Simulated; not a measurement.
# Simulated STM of Rh(111)-(2x1)-Si surface alloy

What would an STM show on Rh(111)-(2x1)-Si surface alloy at several biases?

Program: an electronic-structure code. Level of theory: plane-wave DFT, PBE, built-in PAW, in the first sound run; inputs show where later runs differ. Results are calculated unless marked as measured.

## 1. Set-up

The cell holds 8 atoms: 7 Rh and 1 Si. Its edges and angles: a = 5.374 Å, b = 2.687 Å, c = 23.882 Å, α = 90.0°, β = 90.0°, γ = 60.0°. Vacuum lies along c.

## 2. Relaxing the slab

The structure is relaxed first, because levels and dipoles at a surface follow the positions of the outer atoms.

File input.yaml:

```yaml
crystal:
  lattice:
    - [5.374011537, 0.0, 0.0]
    - [1.3435028843, 2.3270152556, 0.0]
    - [0.0, 0.0, 23.8817930688]
  atoms:
    - { symbol: Rh, position: [0.0, 0.0, 0.3559196739] }
    - { symbol: Rh, position: [0.5, 0.0, 0.3559196739] }
    - { symbol: Rh, position: [0.16666667, 0.33333333, 0.4477859343] }
    - { symbol: Rh, position: [0.66666667, 0.33333333, 0.4477859343] }
    - { symbol: Rh, position: [0.33333333, 0.66666667, 0.5396521948] }
    - { symbol: Rh, position: [0.83333333, 0.66666667, 0.5396521948] }
    - { symbol: Rh, position: [0.0, 0.0, 0.6315184553] }
    - { symbol: Si, position: [0.5, 0.0, 0.6440803261] }
kpoints:
  mp_grid: { grid: [6, 12, 1] }
hamiltonian:
  xc: pbe
scf:
  occupations: { method: fermi_dirac, width: 0.1 }
  convergence: { dr2_threshold: 1.0e-08 }
efield:
  axis: 3
  dipole_correction: true
  ramp_position: 0.97
  ramp_width: 0.06
relax:
  f_tol: 0.015
  max_steps: 90
  constraints: [{ sites: [0, 1, 2, 3] }]
output:
  write_potential: true
  write_density: true
  volumetric_format: npy
```

The run is started by

```
> dft run input.yaml --threads 2 --pin off --max-ram 3072MiB --backend cpu --events-out ev --progress --plain --runs-dir out
```

The runs that follow: images and spectra; varying the input; A changed input. Settings of the main run: cutoff 420 eV, 12×24×1 k-mesh, Fermi-Dirac occupations, smearing width 0.05 eV, surface Rh(111)-(2x1)-Si surface alloy, biases (-0.05, -0.4, -1.2, 0.05, 0.4, 1.2) V, heights (2.5, 4) Å.

What does the calculation give for the filled states, sample bias -0.4 V, setpoint the mean density at 2.5 Å; filled states, sample bias -1.2 V, setpoint the mean density at 4 Å; and empty states, sample bias +0.4 V, setpoint the mean density at 4 Å?

An odd count of 123 valence electrons without spin polarisation leaves states at the Fermi level. The bright spots lie over Rh in the filled states and over Rh in the empty states, with corrugations from 0.29 to 0.68 Å. Between 3 and 5 Å the density falls as exp(−2κz) with κ from 1.12 to 1.22 Å⁻¹, so the current drops by a factor of 9.4 to 11 per ångström.

* work function: 4.87 eV
* filled states, sample bias -0.05 V, setpoint the mean density at 2.5 Å: corrugation 0.61 Å, highest over Rh
* filled states, sample bias -0.05 V, setpoint the mean density at 4 Å: corrugation 0.33 Å, highest over Rh
* filled states, sample bias -0.4 V, setpoint the mean density at 2.5 Å: corrugation 0.68 Å, highest over Rh
* filled states, sample bias -0.4 V, setpoint the mean density at 4 Å: corrugation 0.35 Å, highest over Rh
* filled states, sample bias -1.2 V, setpoint the mean density at 2.5 Å: corrugation 0.52 Å, highest over Rh
* filled states, sample bias -1.2 V, setpoint the mean density at 4 Å: corrugation 0.29 Å, highest over Rh
* empty states, sample bias +0.05 V, setpoint the mean density at 2.5 Å: corrugation 0.56 Å, highest over Rh
* empty states, sample bias +0.05 V, setpoint the mean density at 4 Å: corrugation 0.30 Å, highest over Rh
* empty states, sample bias +0.4 V, setpoint the mean density at 2.5 Å: corrugation 0.49 Å, highest over Rh
* empty states, sample bias +0.4 V, setpoint the mean density at 4 Å: corrugation 0.29 Å, highest over Rh
* empty states, sample bias +1.2 V, setpoint the mean density at 2.5 Å: corrugation 0.58 Å, highest over Rh
* empty states, sample bias +1.2 V, setpoint the mean density at 4 Å: corrugation 0.39 Å, highest over Rh

Windows of 0.1 eV or less hold few states of the mesh, so their images are sensitive to sampling. The Tersoff-Hamann model takes an s-wave tip and leaves out forces between tip and sample. Images nearer than 3 Å are at the edge of what it can describe. The in-plane cell was held at the value typed in, not relaxed. Spin-orbit coupling is left out, which matters for the bands of elements this heavy.

Measured cost of this study's runs, whether or not they are used above (SiRh7, 8 atoms), all on 2 threads of Arm Neoverse V2, shared host:

| run | level | k-mesh | cutoff | wall time |
| --- | --- | --- | --- | --- |
| relaxation of atoms | PBE | 6×12×1 | 420 eV | 2.2 min |
| SCF and DOS | PBE | 12×24×1 | 420 eV | 2.3 min |
| SCF (altered settings) | PBE | 4×7×1 | 420 eV | 22 s |
| SCF (altered settings) | r2SCAN | 12×24×1 | 500 eV | 5.9 min |

[Logs are printed without paths, hosts, clocks, repeated set-up lines and the standing remarks that a program may print on its own settings, such as how far it seeks lower states.]

[Hosts, paths, dates, database ids (printed as entryN), source tags and the programs' standing remarks are cut or masked in the printed files.]
